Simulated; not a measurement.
# Ni(111) / 4 layers hBN / Cu(111): current against voltage

How much leaks through the barrier in Ni(111) / 4 layers hBN / Cu(111)?

Method: plane-wave DFT, PBE+D3(BJ), PAW files, collinear spin; relaxation of a short slab with its lowest layers held; PAW set soft_1, in the first sound run; inputs show where later runs differ.

### 1. The structure

The cell holds 16 atoms: 4 Ni, 4 N, 4 B and 4 Cu. Cell: a = 2.492 Å, b = 2.492 Å, c = 42.982 Å, α = 90.0°, β = 90.0°, γ = 120.0°. It derives from BN and Cu and Ni. Vacuum lies along c.

As a file:

```cif
data_structure
_symmetry_space_group_name_H-M 'P 1'
_symmetry_Int_Tables_number 1
_cell_length_a 2.4918
_cell_length_b 2.4918
_cell_length_c 42.9824
_cell_angle_alpha 90.000
_cell_angle_beta 90.000
_cell_angle_gamma 120.000
_cell_volume 231.13
loop_
_atom_site_label
_atom_site_type_symbol
_atom_site_fract_x
_atom_site_fract_y
_atom_site_fract_z
_atom_site_occupancy
Ni1 Ni 0.00000 0.00000 0.13959 1
Ni2 Ni 0.33333 0.66667 0.18693 1
Ni3 Ni 0.66667 0.33333 0.23426 1
Ni4 Ni 0.00000 0.00000 0.28160 1
N5 N 0.00000 0.00000 0.33045 1
B6 B 0.33333 0.66667 0.33045 1
N7 N 0.33333 0.66667 0.40793 1
B8 B 0.00000 0.00000 0.40793 1
N9 N 0.00000 0.00000 0.48540 1
B10 B 0.33333 0.66667 0.48540 1
N11 N 0.33333 0.66667 0.56288 1
B12 B 0.00000 0.00000 0.56288 1
Cu13 Cu 0.33333 0.66667 0.63732 1
Cu14 Cu 0.66667 0.33333 0.68842 1
Cu15 Cu 0.00000 0.00000 0.73952 1
Cu16 Cu 0.33333 0.66667 0.79061 1
```

### 2. Relaxing the junction's middle

The distances at the junction aren't known in advance. A short slab of four layers a side finds them cheaply; its lowest layers are held. D3(BJ) dispersion is added in case the barrier binds weakly; it also acts between the metal's atoms, where it tends to overbind.

Input file input.yaml:

```yaml
crystal:
  lattice:
    - [2.4918442969, 0.0, 0.0]
    - [-1.2459221485, 2.1580004634, 0.0]
    - [0.0, 0.0, 42.9824407164]
  atoms:
    - { symbol: Ni, position: [0.0, 0.0, 0.1395918868], spin: 1.0 }
    - { symbol: Ni, position: [0.3333333333, 0.6666666667, 0.186927085], spin: 1.0 }
    - { symbol: Ni, position: [0.6666666667, 0.3333333333, 0.2342622831], spin: 1.0 }
    - { symbol: Ni, position: [0.0, 0.0, 0.2815974813], spin: 1.0 }
    - { symbol: "N", position: [0.0, 0.0, 0.3304546417] }
    - { symbol: B, position: [0.3333333333, 0.6666666667, 0.3304546417] }
    - { symbol: "N", position: [0.3333333333, 0.6666666667, 0.4079281389] }
    - { symbol: B, position: [0.0, 0.0, 0.4079281389] }
    - { symbol: "N", position: [0.0, 0.0, 0.4854016361] }
    - { symbol: B, position: [0.3333333333, 0.6666666667, 0.4854016361] }
    - { symbol: "N", position: [0.3333333333, 0.6666666667, 0.5628751333] }
    - { symbol: B, position: [0.0, 0.0, 0.5628751333] }
    - { symbol: Cu, position: [0.3333333333, 0.6666666667, 0.6373241396] }
    - { symbol: Cu, position: [0.6666666667, 0.3333333333, 0.6884201496] }
    - { symbol: Cu, position: [0.0, 0.0, 0.7395161597] }
    - { symbol: Cu, position: [0.3333333333, 0.6666666667, 0.7906121698] }
magnetization:
  spin_polarized: true
kpoints:
  mp_grid: { grid: [12, 12, 1] }
hamiltonian:
  xc: pbe
  dispersion: d3bj
  pseudopotentials: { kind: paw, paw: { folder: soft_1 } }
scf:
  occupations: { method: fermi_dirac, width: 0.1 }
relax:
  f_tol: 0.03
  max_steps: 80
  constraints: [{ sites: [0, 1] }]
output:
  write_potential: true
  write_density: true
  volumetric_format: npy
```

Launch:

```
$ dft run input.yaml --threads 4 --pin off --max-ram 15360MiB --backend cpu --events-out ev --progress --plain --runs-dir out
```

Numbers of over 12 decimals in the logs are rounded to 6 here.

The program printed:

```text
Engine: dft, aarch64-unknown-linux-gnu
Pseudopotentials: kind: paw
Pseudopotential: Ni, paw, valence charge 18, recommended cutoff 420 eV (normal), soft_1/Ni.paw
Pseudopotential: N, paw, valence charge 5, recommended cutoff 420 eV (normal), soft_1/N.paw
Pseudopotential: B, paw, valence charge 3, recommended cutoff 420 eV (normal), soft_1/B.paw
Pseudopotential: Cu, paw, valence charge 19, recommended cutoff 420 eV (normal), soft_1/Cu.paw
Functional definition: PBE
  parameter kappa = 0.804
  parameter beta = 0.066725
  exchange = pbe_x(kappa = kappa, mu = beta*pi^2/3)
  correlation = pbe_c(beta = beta)
Crystal: 16 atoms, lattice volume = 231.134 Å³
Basis set: ecut = 420 eV, 4349 PW (Γ), exchange–correlation on 36×36×576 points (8 copies of the dense FFT grid, shifted against one another)
Bands: 111, of which v1, the nominal top of the filled ones, is band 90 counted from 1 (89 counted from 0)
Symmetry: 6 space group operations
Space group: P3m1 (ITA 156), of the structure as read, at distance tolerance 6.1e-5 Å
Magnetic group: BNS 156.49 (UNI 1279), of the structure as read, at distance tolerance 6.1e-5 Å
k-points: 19 of 144 (time reversal used)
Non-local potential: Ni, projectors of the file, l = 0: 3, l = 1: 2, l = 2: 3, l = 3: 1
Non-local potential: N, projectors of the file, l = 0: 2, l = 1: 2, l = 2: 1
Non-local potential: B, projectors of the file, l = 0: 2, l = 1: 2, l = 2: 1
Non-local potential: Cu, projectors of the file, l = 0: 3, l = 1: 2, l = 2: 3, l = 3: 1
PAW form: soft (Blöchl's): semilocal exchange-correlation on the pseudo side does not see the compensation charge
PAW one-centre angular grid: Ni, 590 points (default); XC on 64 Gauss nodes
PAW one-centre angular grid: N, 110 points (default); XC on 64 Gauss nodes
PAW one-centre angular grid: B, 110 points (default); XC on 64 Gauss nodes
PAW one-centre angular grid: Cu, 590 points (default); XC on 64 Gauss nodes
Starting moments: Σ|m| = 4 μB on 4 of 16 sites
Initial wavefunctions: pseudopotential atomic-orbital guess
Functional: x = pbe(κ = 0.804, μ = 0.219515), c = pbe(β = 0.066725)
SCF iter   1: F=—  HF=-52037.610618 eV  |F-HF|=—  |Δ(HF+E_count)|=         —  Δρ=1.34e-1 (↑1.27e-1 ↓1.34e-1)  dr2=1.64e3  dr2_m=7.14e-1  M=2.381 μB ∫|m|=2.600 μB  β_m=0.30  ethr=3.10e-3  ⟨swp⟩=7.2  Hψ=17240  notcnv=0  defer=87
Mixer restart at iter 1: flushing history
preconditioner: auto → LDOS  [metal: Δε(μ)=0.004 eV  Ē_g=9.425 eV  σ=0.100 eV  W_gap=0.01  n_scr=34 (ndim 8)  ℏωp=26.3 eV  f_vac=0.279  D(μ)=19.95/eV (n_scr^D=276)]
spin=Collinear: LDOS preconditioning applied to the charge; magnetization (m = ρ↑ − ρ↓) channel mixes plain (no charge-response kernel on spin).
SCF iter   2: F=—  HF=-52029.939859 eV  |F-HF|=—  |Δ(HF+E_count)|=    7.67e0  Δρ=5.76e-2 (↑4.50e-2 ↓5.76e-2)  dr2=5.31e2  dr2_m=2.42e-1  M=2.468 μB ∫|m|=2.738 μB  β_m=0.35  ethr=3.10e-3  ⟨swp⟩=3.0  Hψ=9395  notcnv=0  defer=244
SCF iter   3: F=—  HF=-52032.374250 eV  |F-HF|=—  |Δ(HF+E_count)|=    2.43e0  Δρ=6.32e-2 (↑6.22e-2 ↓6.32e-2)  dr2=2.60e2  dr2_m=6.31e-2  M=2.444 μB ∫|m|=2.765 μB  β_m=0.30  ethr=3.10e-3  ⟨swp⟩=2.9  Hψ=8878  notcnv=0  defer=295
SCF iter   4: F=—  HF=-52031.708939 eV  |F-HF|=—  |Δ(HF+E_count)|=   6.65e-1  Δρ=2.16e-2 (↑2.11e-2 ↓2.16e-2)  dr2=7.94e1  dr2_m=1.14e-2  M=2.437 μB ∫|m|=2.779 μB  β_m=0.40  ethr=3.10e-3  ⟨swp⟩=2.5  Hψ=6981  notcnv=0  defer=276
SCF iter   5: F=—  HF=-52031.967854 eV  |F-HF|=—  |Δ(HF+E_count)|=   2.59e-1  Δρ=1.50e-2 (↑1.49e-2 ↓1.50e-2)  dr2=2.57e1  dr2_m=2.61e-3  M=2.324 μB ∫|m|=2.723 μB  β_m=0.43  ethr=3.10e-3  ⟨swp⟩=2.2  Hψ=5793  notcnv=0  defer=281
SCF iter   6: F=—  HF=-52031.891626 eV  |F-HF|=—  |Δ(HF+E_count)|=   7.62e-2  Δρ=8.55e-3 (↑8.54e-3 ↓8.55e-3)  dr2=1.13e1  dr2_m=1.26e-3  M=2.286 μB ∫|m|=2.699 μB  β_m=0.39  ethr=3.10e-3  ⟨swp⟩=2.0  Hψ=5953  notcnv=0  defer=293
SCF iter   7: F=—  HF=-52031.801712 eV  |F-HF|=—  |Δ(HF+E_count)|=         —  Δρ=6.70e-3 (↑6.20e-3 ↓6.70e-3)  dr2=1.72e0  dr2_m=1.74e-2  M=2.413 μB ∫|m|=2.828 μB  β_m=0.39  ethr=3.10e-3  ⟨swp⟩=2.1  Hψ=5135  notcnv=0  defer=307
SCF iter   8: F=—  HF=-52031.766543 eV  |F-HF|=—  |Δ(HF+E_count)|=   3.52e-2  Δρ=4.38e-3 (↑3.19e-3 ↓4.38e-3)  dr2=7.25e-1  dr2_m=1.07e-2  M=2.446 μB ∫|m|=2.854 μB  β_m=0.67  ethr=9.56e-4  ⟨swp⟩=1.7  Hψ=4759  notcnv=0  defer=313
SCF iter   9: F=—  HF=-52031.769610 eV  |F-HF|=—  |Δ(HF+E_count)|=   3.07e-3  Δρ=6.49e-3 (↑6.49e-3 ↓6.46e-3)  dr2=4.65e-1  dr2_m=2.14e-4  M=2.481 μB ∫|m|=2.889 μB  β_m=0.50  ethr=4.03e-4  ⟨swp⟩=2.1  Hψ=6380  notcnv=0  defer=311
SCF iter  10: F=—  HF=-52031.708819 eV  |F-HF|=—  |Δ(HF+E_count)|=   6.08e-2  Δρ=1.23e-3 (↑1.23e-3 ↓1.10e-3)  dr2=1.11e-1  dr2_m=2.15e-4  M=2.502 μB ∫|m|=2.914 μB  β_m=0.75  ethr=2.58e-4  ⟨swp⟩=2.0  Hψ=6330  notcnv=0  defer=310
SCF iter  11: F=—  HF=-52031.698310 eV  |F-HF|=—  |Δ(HF+E_count)|=   1.05e-2  Δρ=1.58e-3 (↑1.56e-3 ↓1.58e-3)  dr2=1.20e-1  dr2_m=2.09e-4  M=2.501 μB ∫|m|=2.921 μB  β_m=0.66  ethr=6.16e-5  ⟨swp⟩=2.2  Hψ=6888  notcnv=0  defer=318
SCF iter  12: F=—  HF=-52031.693507 eV  |F-HF|=—  |Δ(HF+E_count)|=   4.80e-3  Δρ=6.33e-4 (↑5.66e-4 ↓6.33e-4)  dr2=4.79e-2  dr2_m=1.49e-4  M=2.506 μB ∫|m|=2.926 μB  β_m=0.59  ethr=6.16e-5  ⟨swp⟩=1.4  Hψ=4786  notcnv=0  defer=322
SCF iter  13: F=—  HF=-52031.693465 eV  |F-HF|=—  |Δ(HF+E_count)|=   4.13e-5  Δρ=6.67e-4 (↑6.67e-4 ↓5.82e-4)  dr2=3.02e-3  dr2_m=1.74e-4  M=2.496 μB ∫|m|=2.915 μB  β_m=0.47  ethr=2.66e-5  ⟨swp⟩=1.6  Hψ=4533  notcnv=0  defer=325
SCF iter  14: F=—  HF=-52031.692997 eV  |F-HF|=—  |Δ(HF+E_count)|=   4.69e-4  Δρ=2.86e-4 (↑1.97e-4 ↓2.86e-4)  dr2=1.67e-3  dr2_m=5.01e-5  M=2.493 μB ∫|m|=2.913 μB  β_m=0.45  ethr=1.68e-6  ⟨swp⟩=2.0  Hψ=6598  notcnv=0  defer=315
SCF iter  15: F=—  HF=-52031.692790 eV  |F-HF|=—  |Δ(HF+E_count)|=   2.07e-4  Δρ=1.59e-4 (↑7.34e-5 ↓1.59e-4)  dr2=1.03e-4  dr2_m=2.00e-5  M=2.492 μB ∫|m|=2.910 μB  β_m=0.53  ethr=9.29e-7  ⟨swp⟩=2.0  Hψ=5625  notcnv=0  defer=313
SCF iter  16: F=—  HF=-52031.692799 eV  |F-HF|=—  |Δ(HF+E_count)|=   9.34e-6  Δρ=8.01e-5 (↑8.01e-5 ↓5.10e-5)  dr2=2.46e-5  dr2_m=2.88e-6  M=2.492 μB ∫|m|=2.910 μB  β_m=0.52  ethr=5.73e-8  ⟨swp⟩=2.0  Hψ=6136  notcnv=0  defer=313
SCF iter  17: F=—  HF=-52031.692798 eV  |F-HF|=—  |Δ(HF+E_count)|=   1.55e-6  Δρ=6.38e-5 (↑3.57e-5 ↓6.38e-5)  dr2=4.28e-5  dr2_m=1.03e-6  M=2.491 μB ∫|m|=2.909 μB  β_m=0.45  ethr=1.37e-8  ⟨swp⟩=2.0  Hψ=6142  notcnv=0  defer=313
SCF iter  18: F=-52031.692785 eV  HF=-52031.692797 eV  |F-HF|=1.22e-5  |Δ(HF+E_count)|=   5.67e-7  Δρ=2.96e-5 (↑2.12e-5 ↓2.96e-5)  dr2=1.32e-5  dr2_m=1.69e-7  M=2.491 μB ∫|m|=2.909 μB  ethr=1.25e-8  ⟨swp⟩=9.8  Hψ=34566  notcnv=0
[...]
SCF iter   2: F=—  HF=-52031.866643 eV  |F-HF|=—  |Δ(HF+E_count)|=   1.09e-3  Δρ=2.24e-4 (↑2.24e-4 ↓2.24e-4)  dr2=1.37e-3  dr2_m=1.12e-6  M=2.460 μB ∫|m|=2.867 μB  β_m=0.41  ethr=2.75e-6  ⟨swp⟩=2.1  Hψ=6515  notcnv=0  defer=336
SCF iter   3: F=—  HF=-52031.866330 eV  |F-HF|=—  |Δ(HF+E_count)|=   3.13e-4  Δρ=1.71e-4 (↑1.69e-4 ↓1.71e-4)  dr2=1.32e-4  dr2_m=8.61e-7  M=2.460 μB ∫|m|=2.867 μB  β_m=0.46  ethr=7.61e-7  ⟨swp⟩=2.2  Hψ=5646  notcnv=0  defer=336
SCF iter   4: F=—  HF=-52031.866334 eV  |F-HF|=—  |Δ(HF+E_count)|=   4.29e-6  Δρ=8.05e-5 (↑7.53e-5 ↓8.05e-5)  dr2=2.91e-5  dr2_m=3.68e-7  M=2.460 μB ∫|m|=2.867 μB  β_m=0.48  ethr=7.35e-8  ⟨swp⟩=2.4  Hψ=6349  notcnv=0  defer=336
SCF iter   5: F=—  HF=-52031.866338 eV  |F-HF|=—  |Δ(HF+E_count)|=   3.88e-6  Δρ=3.45e-5 (↑3.43e-5 ↓3.45e-5)  dr2=5.85e-6  dr2_m=4.30e-8  M=2.460 μB ∫|m|=2.867 μB  β_m=0.45  ethr=1.62e-8  ⟨swp⟩=2.1  Hψ=7034  notcnv=0  defer=336
SCF iter   6: F=—  HF=-52031.866339 eV  |F-HF|=—  |Δ(HF+E_count)|=   4.16e-7  Δρ=1.29e-5 (↑1.29e-5 ↓1.29e-5)  dr2=1.13e-6  dr2_m=7.73e-9  M=2.460 μB ∫|m|=2.867 μB  β_m=0.44  ethr=3.25e-9  ⟨swp⟩=2.9  Hψ=7671  notcnv=0  defer=336
SCF iter   7: F=—  HF=-52031.866339 eV  |F-HF|=—  |Δ(HF+E_count)|=   1.79e-7  Δρ=5.72e-6 (↑5.05e-6 ↓5.72e-6)  dr2=2.35e-7  dr2_m=1.31e-8  M=2.460 μB ∫|m|=2.867 μB  β_m=0.60  ethr=6.29e-10  ⟨swp⟩=2.0  Hψ=5887  notcnv=0  defer=336
SCF iter   8: F=—  HF=-52031.866339 eV  |F-HF|=—  |Δ(HF+E_count)|=   1.41e-7  Δρ=6.27e-6 (↑6.27e-6 ↓4.92e-6)  dr2=1.84e-7  dr2_m=7.77e-9  M=2.460 μB ∫|m|=2.867 μB  β_m=0.47  ethr=1.31e-10  ⟨swp⟩=2.0  Hψ=6360  notcnv=0  defer=336
SCF iter   9: F=—  HF=-52031.866339 eV  |F-HF|=—  |Δ(HF+E_count)|=   2.12e-8  Δρ=2.55e-6 (↑2.55e-6 ↓1.15e-6)  dr2=4.41e-8  dr2_m=5.01e-9  M=2.460 μB ∫|m|=2.867 μB  β_m=0.54  ethr=1.02e-10  ⟨swp⟩=2.1  Hψ=5883  notcnv=0  defer=336
SCF iter  10: F=—  HF=-52031.866339 eV  |F-HF|=—  |Δ(HF+E_count)|=   4.95e-9  Δρ=4.72e-6 (↑8.90e-7 ↓4.72e-6)  dr2=1.69e-7  dr2_m=1.15e-8  M=2.460 μB ∫|m|=2.867 μB  β_m=0.74  ethr=2.45e-11  ⟨swp⟩=2.0  Hψ=6037  notcnv=0  defer=336
SCF iter  11: F=-52031.866339 eV  HF=-52031.866339 eV  |F-HF|=8.97e-8  |Δ(HF+E_count)|=   9.55e-9  Δρ=2.56e-6 (↑6.79e-7 ↓2.56e-6)  dr2=9.16e-8  dr2_m=3.07e-9  M=2.460 μB ∫|m|=2.867 μB  ethr=2.45e-11  ⟨swp⟩=7.1  Hψ=25613  notcnv=0
SCF 9 converged in 11 iterations: F = -52031.866339 eV  dr2 = 9.16e-8
relax step   9: F+E_penalty+E_count = -52031.86633878 eV  Δ(F+E_penalty+E_count) = -2.529e-4 eV  max|allowed force component| = 1.494e-2 eV/Å  Δτ_max = 0.0118 Å  (11 SCF iters, accepted)
NSCF: frozen V_eff on 19 k-points
the band table was solved once a step of the walk had ended and its energy, with any forces and stress, was formed, with the checks that follow a solve (22431 applications of the Hamiltonian). They found nothing against the state; the energy, forces and stress were not computed again (output.eigenvalues in the input reference)
WARN: The output density's exchange-correlation potential varies sharply where the density is thin. Do not read a vacuum level from v_tot or v_xc, or from such a field of the output density. On a cell that repeats whose density bears no net charge and no dipole along the vacuum's axis use v_es (v_loc + v_h of the components); under efield.dipole_correction with no amplitude use v_es + v_field, which holds any externa [...]
SCF converged after 11 iterations
Magnetization: 2.4599 μB (91.2300 up, 88.7700 down)
Absolute magnetization: 2.8709 μB (∫|ρ↑−ρ↓|, with the PAW one-centre terms)
Spin contamination: 0.0880 ħ² per cell (⟨S²⟩ above its minimum at these occupations)
Per-site moments (μB) at R_I (Å): [(0.679881, 1.027886), (0.695740, 1.013341), (0.648957, 1.013133), (0.592181, 0.872712), (0.011557, 0.595333), (-0.00324674, 0.595333), (0.000424447, 0.593450), (-1.099754377641854e-6, 0.593450), (1.3440816932534858e-6, 0.593450), (1.6515473104453431e-6, 0.593450), (1.9740509038306175e-7, 0.593474), (8.054847907814078e-8, 0.593474), (-1.997544052676768e-7, 1.027886), (-9.038256356568367e-8, 1.027886), (-1.7414847419083984e-7, 1.027886), (-8.868244169441544e-8, 1.027886)]
Free energy (F): -52031.866339 eV
Harris-Foulkes:  -52031.866339 eV  (|F-HF|=8.97e-8)
Internal energy: -52031.606729 eV  (E = F + TS)
E sigma→0 (E₀):  -52031.736534 eV
Entropy (-TS):   -0.259610 eV (-16.226 meV/atom)
Fermi energy:    7.481054 eV
--- Per-component energies (eV) ---
  E_band       = -4117.730271
  E_kinetic    = 3137.749213
  E_local      = -301386.502258  (includes V_loc(G=0)·N_el)
  E_nonlocal   = 3267.583913
  E_hartree    = 148860.809818
  E_xc         = -1095.750927
  E_vxc        = -1393.114112  (∫ρ·V_xc dr)
  E_paw        = -14719.671276  (= ΣΔE_a)
  E_vpaw       = -5465.123289  (= ΣTr[D̂ρ^β])
  E_aug_tail   = 0.011203  (compensation charges beyond the density's cutoff)
  E_ewald      = 109908.967046
  E_disp       = -4.803461  (pairwise vdW)
  E_smearing   = -0.259610  (= −TS)
  E_closure    = 0.000000  (closes the sum)
  Σ components = -52031.866339   (vs F -52031.866339, Δ=0.00e0)
--- Forces (eV/Å), atoms counted from 1 ---
  atom   1  Ni     0.00000000     0.00000000     0.22645835
  atom   2  Ni     0.00000000    -0.00000000    -0.21696812
  atom   3  Ni    -0.00000000    -0.00000000    -0.01494351
  atom   4  Ni    -0.00000000     0.00000000     0.00998062
  atom   5  N      0.00000000     0.00000000     0.00599704
  atom   6  B     -0.00000000     0.00000000    -0.00746150
  atom   7  N     -0.00000000    -0.00000000    -0.00529825
  atom   8  B      0.00000000     0.00000000     0.00230306
  atom   9  N      0.00000000     0.00000000    -0.00195983
  atom  10  B     -0.00000000    -0.00000000     0.00184033
  atom  11  N     -0.00000000    -0.00000000     0.00440274
  atom  12  B      0.00000000    -0.00000000    -0.00688792
  atom  13  Cu     0.00000000    -0.00000000     0.00088559
  atom  14  Cu     0.00000000    -0.00000000     0.00234413
  atom  15  Cu    -0.00000000    -0.00000000     0.00305256
  atom  16  Cu    -0.00000000     0.00000000    -0.00383174
  max |Σ_I F_I| component: 8.64e-5 eV/Å
--- Band table (eV; the first three rows and the last of 38) ---
  k-point 0 ↑: bands = [... 86 lower, 6.1663, 6.1663, 6.2020, 6.2667, 6.2667, 6.5960, 6.5960, 6.8416, ... 17 higher]
  k-point 1 ↑: bands = [... 86 lower, 6.0800, 6.0911, 6.2698, 6.2960, 6.3613, 6.5971, 6.6577, 6.8074, ... 17 higher]
  k-point 2 ↑: bands = [... 86 lower, 5.9253, 6.0078, 6.0243, 6.3139, 6.3937, 6.6000, 6.8548, 7.2365, ... 17 higher]
  k-point 18 ↓: bands = [... 86 lower, 7.5409, 7.7440, 9.6271, 9.7976, 10.0208, 10.0360, 11.1205, 11.3902, ... 17 higher]
--- Relaxed structure (9 steps of the walk, 9 accepted, 0 SCFs on fresh bases) ---
  F+E_penalty+E_count = -52031.86633878 eV   max|allowed force component| = 1.494e-2 eV/Å
  atoms:
    - { symbol: Ni, position: [-2.0816681711721682e-17, 1.1709383461227859e-17, 0.1395918868] }
    - { symbol: Ni, position: [0.333333, 0.666667, 0.186927085] }
    - { symbol: Ni, position: [0.666667, 0.333333, 0.233254] }
    - { symbol: Ni, position: [-2.0816681711721654e-17, 1.1709383461227795e-17, 0.279566] }
    - { symbol: N, position: [-2.081668171172161e-17, 1.1709383461227848e-17, 0.328788] }
    - { symbol: B, position: [0.333333, 0.666667, 0.326119] }
    - { symbol: N, position: [0.333333, 0.666667, 0.402413] }
    - { symbol: B, position: [-2.081668171172189e-17, 1.170938346122786e-17, 0.402411] }
    - { symbol: N, position: [-2.081668171172162e-17, 1.1709383461227887e-17, 0.479077] }
    - { symbol: B, position: [0.333333, 0.666667, 0.479093] }
    - { symbol: N, position: [0.333333, 0.666667, 0.555523] }
    - { symbol: B, position: [-2.0816681711721802e-17, 1.1709383461227898e-17, 0.555820] }
    - { symbol: Cu, position: [0.333333, 0.666667, 0.626153] }
    - { symbol: Cu, position: [0.666667, 0.333333, 0.674313] }
    - { symbol: Cu, position: [-2.0816681711721676e-17, 1.1709383461227858e-17, 0.722264] }
    - { symbol: Cu, position: [0.333333, 0.666667, 0.770776] }
```

It took 7.8 min on 4 threads of Arm Neoverse V1, shared host; peak memory 1.4 GiB; 31 min of CPU time.

The steps of the relaxation:

```csv
step,energy less that of the first step (eV),largest force component (eV/Å)
1,0.0000,1.1843
2,-0.1204,0.5010
3,-0.1554,0.1169
4,-0.1652,0.0486
5,-0.1669,0.0188
6,-0.1704,0.0673
7,-0.1721,0.0747
8,-0.1733,0.0398
9,-0.1736,0.0149
```

Forces are held to the 6 operations that the run works with; a distortion that breaks them can't arise in this run.

The atoms that moved most (Å):

```csv
atom,dx,dy,dz,length
Cu16,0.000,0.000,-0.853,0.853
Cu15,0.000,0.000,-0.742,0.742
Cu14,0.000,0.000,-0.606,0.606
Cu13,0.000,0.000,-0.480,0.480
N11,0.000,0.000,-0.316,0.316
B12,0.000,0.000,-0.303,0.303
N9,0.000,0.000,-0.272,0.272
B10,0.000,0.000,-0.271,0.271
```

This step gave:

```
free energy             : -52031.8663 eV
energy at zero smearing : -52031.7365 eV
Fermi energy            : 7.481 eV
magnetization           : 2.460 μB
absolute magnetization  : 2.871 μB
```

The largest force component on a free atom ends at 0.015 eV/Å, under the tolerance of 0.03, after 9 steps.

[end of part 1 of 2]

[Logs are printed without paths, hosts, clocks, repeated set-up lines and the standing remarks that a program may print on its own settings, such as how far it seeks lower states.]

[Hosts, paths, dates, database ids (printed as entryN), source tags and the programs' standing remarks are cut or masked in the printed files.]
